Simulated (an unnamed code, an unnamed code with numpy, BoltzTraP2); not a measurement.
## Carriers in NaMgI3 (invented, perovskite type)

Wanted: the gap, valleys, effective masses and constant-relaxation-time transport of NaMgI3 (invented, perovskite type).

Program: the unnamed code. Level of theory: DFT PBE, scalar-relativistic, plane waves, PAW. Results are calculated unless marked as measured.

This is a report of a sequence of runs, with most program output left out.

## Step 1: Set-up

The structure is cubic, space group Pm-3m (No. 221). The conventional cell has a = 5.840 Å, b = 5.840 Å, c = 5.840 Å, α = 90.00°, β = 90.00°, γ = 90.00°. Na has 12 I at 4.13 Å nearest. Nearest to Mg lie 6 I at 2.92 Å. I has 2 Mg at 2.92 Å nearest. Farther neighbours and most contacts between anions are not listed.

## Step 2: A first look on a coarse mesh

A cheap first run: it tells metal from semiconductor and sets the mesh and the occupations of what follows.

input.yaml reads:

```yaml
crystal:
  lattice:
    - [5.84, 0.0, 0.0]
    - [0.0, 5.84, 0.0]
    - [0.0, 0.0, 5.84]
  atoms:
    - { symbol: Na, position: [0.0, 0.0, 0.0] }
    - { symbol: Mg, position: [0.5, 0.5, 0.5] }
    - { symbol: I, position: [0.5, 0.5, 0.0] }
    - { symbol: I, position: [0.5, 0.0, 0.5] }
    - { symbol: I, position: [0.0, 0.5, 0.5] }
kpoints:
  mp_grid: { grid: [4, 4, 4] }
hamiltonian:
  xc: pbe
scf:
  occupations: { method: gaussian, width: 0.1 }
output:
  forces: true
  stress: true
  eigenvalues: true
```

Started as:

```bash
dft run input.yaml --threads 4 --pin off --max-ram 9216MiB --backend cpu --events-out ev --progress --plain --runs-dir out
```

The job ended after 1.6 s (4 threads of Arm Neoverse V2, shared host; peak memory 0.51 GiB).

This step gave:

* free energy: -25953.6630 eV
* pressure: -0.2317 GPa
* energy per atom: -5190.7326 eV
* volume per atom: 39.84 Å³
* VBM k: -0.5, -0.5, -0.5
* CBM k: 0, 0, 0
* gap on the ground-state mesh: 1.173 eV
* direct gap on the ground-state mesh: 1.701 eV

The cell starts near rest (-0.2 GPa), and the mesh shows a gap of 1.17 eV.

## Step 3: Relaxation

Band edges move by tens of meV for each per cent of volume, so cell and ions are relaxed before anything is read from the bands.

input.yaml, the sections that differ from step 2:

```yaml
kpoints:
  mp_grid: { grid: [6, 6, 6] }
scf:
  occupations: { method: gaussian, width: 0.02 }
relax:
  adjacent_minimum: "off"
  f_tol: 0.005
  max_steps: 80
  cell: { stress_tol: 0.05 }
# crystal, hamiltonian, output: as in step 2
```

Elapsed: 8.3 s, on 4 threads; peak memory 0.58 GiB.

The steps of the relaxation:

```
step  energy less that of the first step (eV)  largest force component (eV/Å)  pressure (GPa)  volume (Å³)
   1                                   0.0000                          0.0000           -0.23       199.18
   2                                  -0.0014                          0.0000           -0.12       197.95
   3                                  -0.0020                          0.0000            0.00       196.68
  4*                                  -0.0018                          0.0000            0.00       196.68
```

Relaxation steps marked * repeat the geometry before them on a plane-wave basis chosen anew for their cell, so energy and pressure can jump there.

The run keeps the 48 symmetry operations that it works with, so distortions that break them were not tested.

```
conventional cell, symmetrised  before  after  change
                         a (Å)   5.840  5.815  -0.4 %
                         b (Å)   5.840  5.815  -0.4 %
                         c (Å)   5.840  5.815  -0.4 %
              volume (Å³/atom)   39.84  39.34  -1.3 %
```

Numbers from this step:

```yaml
free_energy: -25953.6656 eV
pressure: 0.003358 GPa
energy_per_atom: -5190.7331 eV
volume_per_atom: 39.34 Å³
gap_on_the_ground_state_mesh: 1.190 eV
direct_gap_on_the_ground_state_mesh: 1.727 eV
```

The relaxation ends with a pressure of 0.00 GPa.

## Step 4: Tight relaxation

The runs that follow take small differences, which need a base closer to rest than an ordinary relaxation gives.

input.yaml reads:

```yaml
crystal:
  lattice:
    - [5.8154901509, 0.0, 0.0]
    - [0.0, 5.8154901509, 0.0]
    - [0.0, 0.0, 5.8154901509]
  atoms:
    - { symbol: Na, position: [0.0, 0.0, 0.0] }
    - { symbol: Mg, position: [0.5, 0.5, 0.5] }
    - { symbol: I, position: [0.5, 0.5, 0.0] }
    - { symbol: I, position: [0.5, 0.0, 0.5] }
    - { symbol: I, position: [0.0, 0.5, 0.5] }
kpoints:
  mp_grid: { grid: [6, 6, 6] }
hamiltonian:
  xc: pbe
scf:
  occupations: { method: fixed }
output:
  forces: true
  stress: true
  eigenvalues: true
relax:
  adjacent_minimum: "off"
  f_tol: 0.001
  max_steps: 60
  cell: { stress_tol: 0.01 }
```

It took 5.1 s on 4 threads; peak memory 0.56 GiB.

Little changed from the start: no atom moved by 0.005 Å and no cell edge by 0.1 %.

Numbers from this step:

```
pressure : 0.003359 GPa
```

## Step 5: Band mesh and path

A mesh of 10×10×10 points at fixed density shows where the extrema lie and feeds the interpolation.

input.yaml, the sections that differ from step 4:

```yaml
kpoints:
  mp_grid: { grid: [6, 6, 6] }
  band_path:
    path:
      - [[0.0, 0.0, 0.0], [0.0, 0.5, 0.0], [0.5, 0.5, 0.0], [0.0, 0.0, 0.0], [0.5, 0.5, 0.5], [0.0, 0.5, 0.0]]
      - [[0.5, 0.5, 0.5], [0.5, 0.5, 0.0]]
    npoints: 8
scf:
  occupations: { method: gaussian, width: 0.01 }
  n_extra_bands: 11
output:
  eigenvalues: true
  boltztrap: { nscf_kmesh: [10, 10, 10] }
checkpoint:
  read: start.run
  write: ck
  compress: false
  write_wavefunctions: false
  write_every: 100000
# crystal, hamiltonian: as in step 4
# relax: removed
```

Wall time 7.9 s (4 threads); peak memory 0.56 GiB.

Numbers from this step:

| Property | Result |
| --- | --- |
| free energy | -25953.6655 eV |

The electronic bands at the labelled points (eV, zero at the Fermi level of the run; v1 is the highest filled band, c1 the lowest empty one):

```csv
point,v4,v3,v2,v1,c1,c2,c3,c4
Γ,-1.43,-1.13,-1.13,-1.13,0.59,1.82,4.80,4.80
halfway,-1.63,-1.55,-1.22,-1.22,1.44,2.55,4.77,4.97
X,-1.92,-1.65,-1.23,-1.23,2.77,3.17,3.98,5.18
halfway,-1.90,-1.54,-1.43,-1.00,3.19,3.25,4.62,4.99
M,-1.88,-1.88,-1.62,-0.61,3.28,4.50,4.53,4.53
halfway,-1.67,-1.46,-1.43,-1.04,1.98,3.01,4.94,5.11
Γ,-1.43,-1.13,-1.13,-1.13,0.59,1.82,4.80,4.80
halfway,-2.19,-1.05,-1.02,-1.02,2.34,3.04,4.25,5.50
R,-1.61,-0.59,-0.59,-0.59,2.02,3.84,3.84,3.84
halfway,-1.88,-1.16,-1.02,-0.92,2.83,3.40,4.61,4.77
X,-1.92,-1.65,-1.23,-1.23,2.77,3.17,3.98,5.18
jump to R,-1.61,-0.59,-0.59,-0.59,2.02,3.84,3.84,3.84
halfway,-1.62,-1.04,-1.04,-0.60,2.48,4.22,4.22,4.31
M,-1.88,-1.88,-1.62,-0.61,3.28,4.50,4.53,4.53
```

On this path the gap is indirect, 1.19 eV, with the valence top at R and the conduction bottom at Γ. The least direct gap is 1.73 eV.

## Step 6: Effective masses

Central differences along 13 directions give the curvature at each extremum. Two step lengths are used, which the caption names.

input.yaml, the sections that differ from step 5:

```yaml
kpoints:
  mp_grid: { grid: [6, 6, 6] }
output:
  eigenvalues: true
  eigenstates:
    kpoints:
      - [0.0, 0.0, 0.0]
      - [0.007404512, 0.0, 0.0]
      - [0.0, 0.007404512, 0.0]
      - [0.0, 0.0, 0.007404512]
      - [0.005235781, 0.005235781, 0.0]
      - [0.005235781, -0.005235781, 0.0]
      - [0.005235781, 0.0, 0.005235781]
      - [0.005235781, 0.0, -0.005235781]
      [... 151 more points cut here ...]
# crystal, hamiltonian, scf, checkpoint: as in step 5
```

Elapsed: 14 s, on 4 threads; peak memory 0.91 GiB; 53 s of CPU time.

This step gave:

- gap: 1.190 eV
- least direct gap at the extrema: 1.727 eV

Principal masses from central differences at 0.008 and 0.03 1/Å; none where several bands meet, where no mass tensor could be fitted or where the gap at the point is too small for a parabola. Band extrema:

```
      band  point    k1    k2    k3  valleys in the zone  degeneracy  E - E_VBM (eV)  direct gap there (eV)  m1 (m_e)  m2 (m_e)  m3 (m_e)  DOS mass of one valley (m_e)  conductivity mass (m_e)  non-parabolicity (1/eV)
conduction      Γ     0     0     0                    1           1            1.19                  1.727     0.235     0.235     0.235                         0.235                    0.235                        -
   valence      R  -0.5  -0.5  -0.5                    1           3               0                  2.619         -         -         -                             -                        -                        -
   valence      Γ     0     0     0                    1           3         -0.5371                  1.727         -         -         -                             -                        -                        -
```

Cartesian directions of the cell. Directional masses, by row:

| band | point | branch from the edge | offset from the edge (eV) | m along 100 (m_e) | m along 010 (m_e) | m along 001 (m_e) | m along 110 (m_e) | m along 101 (m_e) | m along 011 (m_e) | m along 111 (m_e) |
| --- | --- | --- | --- | --- | --- | --- | --- | --- | --- | --- |
| conduction | Γ | 1 | 0 | 0.235 | 0.235 | 0.235 | 0.235 | 0.235 | 0.235 | 0.235 |
| valence | R | 1 | 0 | 32.3 | 32.3 | 32.3 | 1.74 | 1.74 | 1.74 | 1.33 |
| valence | R | 2 | 0 | 0.554 | 0.554 | 0.554 | 0.793 | 0.793 | 0.793 | 0.698 |
| valence | R | 3 | 0 | 0.554 | 0.554 | 0.554 | 0.554 | 0.554 | 0.554 | 0.698 |
| valence | Γ | 1 | 0 | 1.45 | 1.45 | 1.45 | 7.96 | 7.96 | 7.96 | 3.24 |
| valence | Γ | 2 | 0 | 1.45 | 1.45 | 1.45 | 1.43 | 1.43 | 1.43 | 3.24 |
| valence | Γ | 3 | 0 | 0.247 | 0.247 | 0.247 | 0.217 | 0.217 | 0.217 | 0.208 |

Band alignment, in eV, zero at the valence-band maximum:

```csv
,energy (eV)
conduction Γ,1.19
valence R,0.00
valence R,0.00
valence R,0.00
valence Γ,-0.54
valence Γ,-0.54
valence Γ,-0.54
```

The refined gap is 1.190 eV, within a few meV of the value on the ground-state mesh. The valence top is threefold here, which spin–orbit coupling would split.

## Step 7: Boltzmann transport at constant relaxation time

The bands are interpolated by star functions and summed on a fine mesh. With rigid bands and one relaxation time τ, the Seebeck coefficient is free of τ and the conductivities scale with it.

This step: DFT PBE, scalar-relativistic, plane waves, PAW (unnamed code with numpy post-processing).

This step gave:

```
hole density-of-states mass at 300 K     : 4.99 m_e, all valleys
electron density-of-states mass at 300 K : 0.237 m_e, all valleys; rough where light
gap used                                 : 1.190 eV
```

Rigid bands, constant relaxation time; rows that the mesh does not resolve are left out; x, y and z agree. Transport, by row, the first 40 of 47 rows:

```csv
T (K),"doping (cm^-3, + holes)",mu - E_VBM (eV),S x (uV/K),sigma/tau x (1/(Ω m s)),kappa_e/tau x (W/(m K s)),S² sigma/tau x (W/(m K² s)),"R_H, B along z (cm³/C)",Lorenz number (1e-8 V²/K²),conductivity mass (m_e),minority/majority carriers,mean S with tau ~ 1/DOS (uV/K)
300,-1.00e21,2.195,-10.4,6.10e19,4.45e14,6.55e9,-0.0062,2.43,0.462,3.70e-38,-2.4
300,-3.00e20,1.714,-21.8,2.26e19,1.64e14,1.07e10,-0.0207,2.42,0.374,1.50e-29,-8.7
300,-1.00e20,1.47,-39,8.72e18,6.21e13,1.33e10,-0.0623,2.38,0.323,5.60e-25,-17.2
300,-3.00e19,1.324,-75.9,2.97e18,2.00e13,1.71e10,-0.209,2.24,0.284,5.40e-22,-40
300,-1.00e19,1.25,-133.7,1.07e18,6.60e12,1.91e10,-0.627,2.06,0.264,2.80e-20,-94.4
300,-3.00e18,1.2,-219.3,3.31e17,1.93e12,1.59e10,-2.1,1.94,0.256,6.60e-19,-174.7
300,-1.00e18,1.165,-307.7,1.12e17,6.35e11,1.06e10,-6.32,1.9,0.253,7.40e-18,-260.3
300,-1.00e17,1.103,-503.1,1.12e16,6.30e10,2.84e9,-63.3,1.87,0.251,8.30e-16,-454.2
300,1.00e17,0.2051,871.5,2.49e15,1.10e10,1.89e9,51,1.48,1.13,8.40e-16,854.8
300,1.00e18,0.1456,673,2.49e16,1.10e11,1.13e10,5.1,1.48,1.13,8.40e-18,656.4
300,3.00e18,0.1171,578.4,7.47e16,3.31e11,2.50e10,1.7,1.48,1.13,9.30e-19,561.8
300,1.00e19,0.0857,474.7,2.49e17,1.10e12,5.61e10,0.51,1.48,1.13,8.30e-20,458.2
300,3.00e19,0.0566,380.1,7.45e17,3.33e12,1.08e11,0.17,1.49,1.13,8.90e-21,364
300,1.00e20,0.0228,277,2.47e18,1.13e13,1.90e11,0.0509,1.53,1.14,7.30e-22,262
300,3.00e20,-0.0133,184.4,7.29e18,3.56e13,2.48e11,0.017,1.63,1.16,6.00e-23,172
300,1.00e21,-0.0739,92.5,2.28e19,1.32e14,1.95e11,0.00506,1.93,1.24,1.70e-24,84.4
600,-1.00e21,2.192,-21.6,6.07e19,8.82e14,2.84e10,-0.00621,2.42,0.464,2.60e-19,-4.5
600,-3.00e20,1.708,-42.8,2.25e19,3.19e14,4.12e10,-0.0207,2.37,0.376,9.80e-15,-18.7
600,-1.00e20,1.46,-76.6,8.58e18,1.16e14,5.03e10,-0.0626,2.26,0.329,3.60e-12,-37.9
600,-3.00e19,1.305,-138,2.86e18,3.55e13,5.44e10,-0.21,2.07,0.296,2.40e-10,-86.3
600,-1.00e19,1.215,-214.6,1.00e18,1.17e13,4.61e10,-0.63,1.95,0.282,4.10e-9,-160.3
600,-3.00e18,1.14,-310.9,3.06e17,3.49e12,2.96e10,-2.11,1.9,0.276,5.90e-8,-255.2
600,-1.00e18,1.079,-403.3,1.03e17,1.16e12,1.67e10,-6.32,1.88,0.274,5.70e-7,-347
600,-1.00e17,0.9583,-600.6,1.03e16,1.16e11,3.72e9,-63.2,1.88,0.273,5.90e-5,-544.1
600,1.00e17,0.4548,936.2,2.29e15,2.20e10,2.01e9,49.8,1.6,1.23,5.90e-5,884.1
600,1.00e18,0.3358,738.4,2.29e16,2.00e11,1.25e10,4.99,1.46,1.23,5.90e-7,723.3
600,3.00e18,0.2789,643.7,6.86e16,5.99e11,2.84e10,1.66,1.45,1.23,6.60e-8,629
600,1.00e19,0.2164,540,2.29e17,2.00e12,6.67e10,0.498,1.46,1.23,5.90e-9,525.3
600,3.00e19,0.159,445.4,6.85e17,6.01e12,1.36e11,0.166,1.46,1.23,6.50e-10,430.8
600,1.00e20,0.0944,342,2.28e18,2.02e13,2.66e11,0.0497,1.48,1.24,5.60e-11,327.5
600,3.00e20,0.0308,248.3,6.75e18,6.19e13,4.16e11,0.0165,1.53,1.25,5.40e-12,234.1
600,1.00e21,-0.0564,149,2.16e19,2.20e14,4.80e11,0.00483,1.69,1.3,3.00e-13,134.9
900,-3.00e20,1.699,-63.4,2.22e19,4.59e14,8.94e10,-0.0208,2.29,0.38,1.10e-9,-29.4
900,-1.00e20,1.444,-110.3,8.39e18,1.62e14,1.02e11,-0.0628,2.15,0.336,9.00e-8,-61.1
900,-3.00e19,1.272,-185.3,2.74e18,4.92e13,9.39e10,-0.21,2,0.309,2.70e-6,-126.1
900,-1.00e19,1.161,-269.1,9.43e17,1.64e13,6.83e10,-0.633,1.93,0.299,3.40e-5,-207.6
900,-3.00e18,1.058,-368.4,2.87e17,4.97e12,3.90e10,-2.11,1.93,0.295,4.30e-4,-306.3
900,-1.00e18,0.9703,-460.1,9.65e16,1.87e12,2.04e10,-6.3,2.15,0.293,0.004,-399.1
900,-1.00e17,0.8112,-550.7,1.33e16,1.89e12,4.03e9,-43.2,15.8,-,0.24,-572.2
900,1.00e17,0.6997,66.5,5.80e15,3.91e12,25700000,-45.9,74.9,-,0.24,-668.4
```

Mean of the diagonal. The Seebeck coefficient by p-type doping:

```
p-type doping (cm^-3)  300 K (μV/K)  600 K (μV/K)  900 K (μV/K)
               1.0e17           872           936          66.5
               1.0e18           673           738           746
               3.0e18           578           644           679
               1.0e19           475           540           579
               3.0e19           380           445           484
               1.0e20           277           342           381
               3.0e20           184           248           287
               1.0e21          92.5           149           186
```

The density of states has structure finer than the step of the table below, so its rows give means over 0.2 eV, whole bins alone (the curve runs from -1.5 to 2.68 eV). Peaks (eV: height): -1.24: 10.0, -0.74: 9.43, -0.56: 11.4.

The density of states by energy, zero at the valence-band maximum; means over each step:

```csv
energy (eV),density of states (states/eV/cell)
-1.4,4.69
-1.2,7.94
-1.0,5.48
-0.8,7.83
-0.6,9.55
-0.4,5.45
-0.2,3.49
0.0,1.34
0.2,0
0.4,0
0.6,0
0.8,0
1.0,0
1.2,0.0194
1.4,0.0956
1.6,0.163
1.8,0.235
2.0,0.300
2.2,0.377
2.4,0.488
```

The hot, lightly doped rows show conduction by both carriers. Its onset is set by the gap, which a semilocal level does not get right.

Settings: bands on 10×10×10 points, 416 star functions (5 a point), sums on 70×70×70; no shift of the gap.

The thermal density-of-states mass of electrons, 0.24 mₑ, agrees with 0.23 mₑ from the curvature and the valley count.

## Step 8: The same bands in BoltzTraP2

BoltzTraP2 reads the same dense bands, as an independent check.

This step: DFT PBE, scalar-relativistic, plane waves, PAW; rigid bands, constant relaxation time (BoltzTraP2 26.3.1).

Started as:

```bash
btp2 -vv -n 4 interpolate -m 5 -e -0.1 -E 0.1 boltztrap.boltztrap
btp2 -vv -n 4 integrate interpolation.bt2 300:1000:300
```

It took 3.4 s on 4 threads; peak memory 0.91 GiB.

Resolved: 1.6 or more steps of the interpolation mesh to the thermal or Fermi wavevector, and some 400 points in the thermal shell; interpolated between the rows of .condtens and .halltens to the stated doping; x, y and z agree. Transport, by row:

| T (K) | doping (cm^-3, + holes) | mu - E_VBM (eV) | S x (uV/K) | sigma/tau x (1/(Ω m s)) | kappa_e/tau x (W/(m K s)) | R_H xyz, B along z (cm³/C) | resolved by the mesh |
| --- | --- | --- | --- | --- | --- | --- | --- |
| 300 | -1.00e21 | 2.196 | -18.8 | 6.10e19 | 4.51e14 | -0.00617 | yes |
| 300 | -3.00e20 | 1.717 | -18.9 | 2.29e19 | 1.69e14 | -0.0205 | no |
| 300 | -1.00e20 | 1.469 | -38.7 | 8.32e18 | 6.52e13 | -0.0653 | no |
| 300 | -3.00e19 | 1.323 | -73.2 | 2.88e18 | 2.18e13 | -0.216 | no |
| 300 | -1.00e19 | 1.25 | -139.2 | 1.07e18 | 6.43e12 | -0.624 | no |
| 300 | -1.00e18 | 1.164 | -308.7 | 1.08e17 | 6.38e11 | -6.53 | no |
| 300 | 1.00e18 | 0.1459 | 673 | 2.46e16 | 1.12e11 | 5.15 | yes |
| 300 | 1.00e19 | 0.086 | 474.8 | 2.46e17 | 1.12e12 | 0.515 | yes |
| 300 | 3.00e19 | 0.0568 | 380.4 | 7.36e17 | 3.38e12 | 0.172 | yes |
| 300 | 1.00e20 | 0.023 | 277.6 | 2.44e18 | 1.14e13 | 0.0514 | yes |
| 300 | 3.00e20 | -0.0135 | 185.6 | 7.24e18 | 3.57e13 | 0.017 | yes |
| 300 | 1.00e21 | -0.0742 | 92.7 | 2.29e19 | 1.31e14 | 0.00501 | yes |
| 600 | -1.00e21 | 2.191 | -22.2 | 6.09e19 | 8.77e14 | -0.0062 | yes |
| 600 | -3.00e20 | 1.711 | -45.4 | 2.27e19 | 3.18e14 | -0.0205 | yes |
| 600 | -1.00e20 | 1.46 | -74.6 | 8.49e18 | 1.16e14 | -0.0633 | no |
| 600 | -3.00e19 | 1.304 | -137.9 | 2.87e18 | 3.51e13 | -0.209 | no |
| 600 | -1.00e19 | 1.214 | -215.2 | 1.00e18 | 1.16e13 | -0.629 | yes |
| 600 | -1.00e18 | 1.078 | -404.4 | 1.02e17 | 1.15e12 | -6.35 | yes |
| 600 | 1.00e18 | 0.3358 | 738.7 | 2.28e16 | 1.98e11 | 4.99 | yes |
| 600 | 1.00e19 | 0.2165 | 540.4 | 2.28e17 | 1.99e12 | 0.498 | yes |
| 600 | 3.00e19 | 0.159 | 445.8 | 6.84e17 | 6.00e12 | 0.166 | yes |
| 600 | 1.00e20 | 0.0944 | 342.4 | 2.27e18 | 2.02e13 | 0.0497 | yes |
| 600 | 3.00e20 | 0.0307 | 248.6 | 6.75e18 | 6.18e13 | 0.0165 | yes |
| 600 | 1.00e21 | -0.0565 | 149 | 2.17e19 | 2.20e14 | 0.00482 | yes |
| 900 | -1.00e21 | 2.185 | -33 | 6.04e19 | 1.32e15 | -0.00623 | yes |
| 900 | -3.00e20 | 1.7 | -65.1 | 2.24e19 | 4.56e14 | -0.0206 | yes |
| 900 | -1.00e20 | 1.443 | -109.1 | 8.32e18 | 1.63e14 | -0.0634 | yes |
| 900 | -3.00e19 | 1.272 | -184.4 | 2.73e18 | 4.88e13 | -0.211 | no |
| 900 | -1.00e19 | 1.16 | -268.6 | 9.43e17 | 1.62e13 | -0.633 | yes |
| 900 | -1.00e18 | 0.9696 | -460 | 9.64e16 | 1.84e12 | -6.31 | yes |
| 900 | 1.00e18 | 0.5418 | 745.9 | 2.18e16 | 1.31e12 | 4.05 | yes |
| 900 | 1.00e19 | 0.3633 | 578.9 | 2.14e17 | 2.86e12 | 0.475 | yes |
| 900 | 3.00e19 | 0.2775 | 484.6 | 6.40e17 | 8.31e12 | 0.158 | yes |
| 900 | 1.00e20 | 0.1819 | 381.1 | 2.13e18 | 2.77e13 | 0.0474 | yes |
| 900 | 3.00e20 | 0.0905 | 287 | 6.32e18 | 8.42e13 | 0.0157 | yes |
| 900 | 1.00e21 | -0.0252 | 186 | 2.04e19 | 2.91e14 | 0.00455 | yes |

Where its mesh resolves the carriers it lies within 9 µV/K of the own sums, in the mean over directions.

## Step 9: What came out

```yaml
gap: 1.190 eV, indirect
valence_band_maximum: R
conduction_band_minimum: Γ
electron_masses_m: 0.235, 0.235, 0.235
hole_masses_along_100_from_the_top_branch_down_m: 32.3, 0.554, 0.554
hole_masses_along_111_from_the_top_branch_down_m: 1.33, 0.698, 0.698
seebeck_coefficient_at_300_k_n_type_1e19_cm_minus3_x_y_z: -134, -134, -134 µV/K
seebeck_coefficient_at_300_k_p_type_1e19_cm_minus3_x_y_z: 475, 475, 475 µV/K
```

In words: NaMgI3 (invented, perovskite type) has an indirect gap of 1.19 eV at this level, from R to Γ, with conductivity masses of 0.23 mₑ (from the curvature) for electrons and 1.1 mₑ (thermal average) for holes. The conduction valley is nearly isotropic. The valence top is 3-fold degenerate, so holes have several branches whose masses depend on direction. Spin–orbit coupling, left out here, would split a branch off, which lowers the hole density of states and the p-type Seebeck coefficient. At 1e20 cm⁻³ and 300 K the power factor over τ is larger for holes, by a factor of 14; equal relaxation times are assumed, which favours heavy bands. At low doping and high temperature, carriers excited across this gap cut the Seebeck coefficient and raise the Lorenz number. BoltzTraP2 and the finer own interpolation differ by 0 µV/K in the median over 27 shared points, 8 at most. Between 1e17 and 1e18 cm⁻³ the Seebeck coefficient of holes falls by 198 µV/K, the (k/e) ln 10 = 198 µV/K a decade of a non-degenerate gas. At 300 K and 1e18 cm⁻³ the holes give a Lorenz number of 1.48e-8 V²/K², against 1.86e-8 for one parabolic band: bands that are flat along one direction or narrow against kT pull it down (1.49e-8 in two dimensions). Semilocal functionals usually give gaps that are too small, and light masses that are too light along with them. Spin–orbit coupling is left out, which can shift and split bands of the heavier elements. The structure was built on a prototype and is not known to exist; its stability against other structures was not tested. A zone-centre mode is imaginary: this structure is unstable and would distort.

[Launcher and loader lines and one remark on files are left out of these logs.]

[Logs are printed without paths, hosts, clocks, repeated set-up lines and the standing remarks that a program may print on its own settings, such as how far it seeks lower states.]

[Hosts, paths, dates, database ids (printed as entryN), source tags and the programs' standing remarks are cut or masked in the printed files.]
